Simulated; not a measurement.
# Simulated STM of Ta(100)-p(2x2)-Si surface alloy, part 2 of 2

Wanted: filled- and empty-state images of Ta(100)-p(2x2)-Si surface alloy.

Plane-wave DFT, PBE-D3(BJ), built-in PAW (the session's first sound run).

So far, work function, upper face (eV): step 2 (relaxation) 3.53.

### 3. Band densities for the images (continued)

Band density in the ca plane at fractional y = 0.500, with atoms of Ta and Si within 0.2 Å of it.

Ten steps, logarithmic in the rise over the least value, from '0' (0.00 Å⁻³) to '9' (0.22 Å⁻³), each cell a mean:
```
24578999998766898976789989986431100000000000
23567899987777888877788989975421000000000000
23456788776677777776778877764321000000000000
23455677766667777666677765543211000000000000
23455667766667776666666655433210000000000000
23456677776677777777666555543210000000000000
23467888887777888887666556653210000000000000
23568999998777999987676556764311000000000000
24578998998766898876676446764321000000000000
24578999998767899976676446764311000000000000
23567899987777898987666556654211000000000000
23456778777677877777666555543210000000000000
23455667766667777776666655443210000000000000
23455667766667776666666665443211000000000000
23456677776677777766677766554321000000000000
23467889887777888877778888875321000000000000
24568999998767899976789999986431000000000000
24578998998766788866789989986431100000000000
```
Columns run along c (16.0 Å, from fractional 0.25 to 0.92 of the cell), rows up along a (6.6 Å). Atoms in or near the plane, at fractional coordinates: Ta at (0.36, 0.00), Ta at (0.36, 0.50), Ta at (0.49, 0.00), Ta at (0.49, 0.50), Ta at (0.62, 0.00), Si at (0.61, 0.50).

By hand: a state at energy E under a flat barrier decays with κ = 0.512 √(barrier in eV) Å⁻¹. For the window at +0.05 V the mean barrier is 3.53 − (+0.03) = 3.51 eV, so κ = 0.96 Å⁻¹ for states at the zone centre; the fit gives 0.96 Å⁻¹. The two agree.

Over the biases and setpoints the corrugation runs from 0.45 to 1.0 Å.

### 4. The same run with other settings

A run with a changed input: it repeats the earlier run that gave the images with kpoints.mp_grid.grid from [10, 10, 1] to [3, 3, 1]; its output block differs too.

input.yaml reads:

```yaml
crystal:
  lattice:
    - [6.62, 0.0, 0.0]
    - [0.0, 6.62, 0.0]
    - [0.0, 0.0, 23.92]
  atoms:
    - { symbol: Ta, position: [0.0, 0.0, 0.3553511706] }
    - { symbol: Ta, position: [0.0, 0.5, 0.3553511706] }
    - { symbol: Ta, position: [0.5, 0.0, 0.3553511706] }
    - { symbol: Ta, position: [0.5, 0.5, 0.3553511706] }
    - { symbol: Ta, position: [0.25, 0.25, 0.4245401338] }
    - { symbol: Ta, position: [0.25, 0.75, 0.4245401338] }
    - { symbol: Ta, position: [0.75, 0.25, 0.4245401338] }
    - { symbol: Ta, position: [0.75, 0.75, 0.4245401338] }
    - { symbol: Ta, position: [0.0, 0.0, 0.4915583022] }
    - { symbol: Ta, position: [0.0, 0.5, 0.4930237242] }
    - { symbol: Ta, position: [0.5, 0.0, 0.4930237242] }
    - { symbol: Ta, position: [0.5, 0.5, 0.4911521927] }
    - { symbol: Ta, position: [0.2499165606, 0.2499165606, 0.562553895] }
    - { symbol: Ta, position: [0.2499165606, 0.7500834394, 0.562553895] }
    - { symbol: Ta, position: [0.7500834394, 0.2499165606, 0.562553895] }
    - { symbol: Ta, position: [0.7500834394, 0.7500834394, 0.562553895] }
    - { symbol: Ta, position: [0.0, 0.0, 0.6197232054] }
    - { symbol: Ta, position: [0.0, 0.5, 0.6231948169] }
    - { symbol: Ta, position: [0.5, 0.0, 0.6231948169] }
    - { symbol: Si, position: [0.5, 0.5, 0.6129977258] }
kpoints:
  mp_grid: { grid: [3, 3, 1] }
hamiltonian:
  xc: pbe
  dispersion: d3bj
scf:
  occupations: { method: fermi_dirac, width: 0.05 }
  convergence: { dr2_threshold: 1.0e-09 }
  n_extra_bands: 38
efield:
  axis: 3
  dipole_correction: true
  ramp_position: 0.97
  ramp_width: 0.06
output:
  band_densities: [{ e_range: [-0.4, 0] }, { e_range: [0, 0.4] }]
  write_potential: true
  write_density: true
  volumetric_format: npy
```

The run is started by

```sh
dft run input.yaml --threads 4 --pin off --max-ram 6144MiB --backend cpu --events-out ev --progress --plain --runs-dir out
```

Wall time 15 s (4 threads of Intel Xeon Platinum 8488C (Sapphire Rapids), shared host); peak memory 2.4 GiB; 57 s of CPU time.

```tsv
quantity	this run	earlier run	difference
work function, upper face (eV)	3.592	3.534	0.058
work function, lower face (eV)	3.997	3.993	0.0045
dipole along the normal (e·Å)	0.09804	0.1110	-0.013
decay constant at -0.4 V (Å⁻¹)	1.039	1.012	0.027
corrugation at -0.4 V, setpoint from 3 Å (Å)	0.6882	0.6540	0.034
decay constant at +0.4 V (Å⁻¹)	0.9097	0.9106	-9.2e-4
corrugation at +0.4 V, setpoint from 3 Å (Å)	1.072	0.7936	0.28
```

What moves beyond 0.01 in its unit (for the dipole 0.5 % and 5e-5 e·Å, for corrugations under 0.1 Å a tenth of their size): corrugation at +0.4 V, setpoint from 3 Å (+0.278 Å), dipole along the normal (-0.0129 e·Å), work function, upper face (+0.0578 eV), corrugation at -0.4 V, setpoint from 3 Å (+0.0342 Å) and decay constant at -0.4 V (+0.0274 Å⁻¹).

The change shows in the results, which are not taken further.

### 5. The same run with other settings

An input spoilt on purpose, to show how the run answers: it repeats the earlier run that gave the images with efield.axis from 3 to 0, and scf.max_iter set to 100; its output block differs too.

Edit input.yaml of step 4 so:

```diff
@@ -27,3 +27,3 @@
 kpoints:
-  mp_grid: { grid: [3, 3, 1] }
+  mp_grid: { grid: [10, 10, 1] }
 hamiltonian:
@@ -35,4 +35,5 @@
   n_extra_bands: 38
+  max_iter: 100
 efield:
-  axis: 3
+  axis: 0
   dipole_correction: true
```

The job ended after 0.02 s (4 threads; peak memory 0.041 GiB).

The program refused the input before any cycle.

The program's message: “Error: invalid value for `efield.axis`: must be in [1, 3]; got 0”

The fault put into the input: an axis of 0, outside the range 1 to 3.

### 6. What came out

* work function: 3.53 eV
* filled states, sample bias -0.05 V, setpoint the mean density at 3 Å: corrugation 1.0 Å, highest over Ta
* filled states, sample bias -0.05 V, setpoint the mean density at 4.5 Å: corrugation 1.0 Å, highest over Ta
* filled states, sample bias -0.4 V, setpoint the mean density at 3 Å: corrugation 0.65 Å, highest over Ta
* filled states, sample bias -0.4 V, setpoint the mean density at 4.5 Å: corrugation 0.64 Å, highest over Ta
* filled states, sample bias -1.2 V, setpoint the mean density at 3 Å: corrugation 0.58 Å, highest over Ta
* filled states, sample bias -1.2 V, setpoint the mean density at 4.5 Å: corrugation 0.57 Å, highest over Ta
* empty states, sample bias +0.05 V, setpoint the mean density at 3 Å: corrugation 0.53 Å, highest over Ta
* empty states, sample bias +0.05 V, setpoint the mean density at 4.5 Å: corrugation 0.45 Å, highest over Ta
* empty states, sample bias +0.4 V, setpoint the mean density at 3 Å: corrugation 0.79 Å, highest over Ta
* empty states, sample bias +0.4 V, setpoint the mean density at 4.5 Å: corrugation 0.71 Å, highest over Ta
* empty states, sample bias +1.2 V, setpoint the mean density at 3 Å: corrugation 0.85 Å, highest over Ta
* empty states, sample bias +1.2 V, setpoint the mean density at 4.5 Å: corrugation 0.64 Å, highest over Ta

The bright spots lie over Ta in the filled states and over Ta in the empty states, with corrugations from 0.45 to 1.0 Å. Between 3 and 5 Å the density falls as exp(−2κz) with κ from 0.84 to 1.05 Å⁻¹, so the current drops by a factor of 5.4 to 8.2 per ångström. Windows of 0.1 eV or less hold few states of the mesh, so their images are sensitive to sampling. The Tersoff-Hamann model takes an s-wave tip and leaves out forces between tip and sample. The in-plane cell was held at the value typed in, not relaxed. Spin-orbit coupling is left out, which matters for the bands of elements this heavy.

[Logs are printed without paths, hosts, clocks, repeated set-up lines and the standing remarks that a program may print on its own settings, such as how far it seeks lower states.]

[Hosts, paths, dates, database ids (printed as entryN), source tags and the programs' standing remarks are cut or masked in the printed files.]
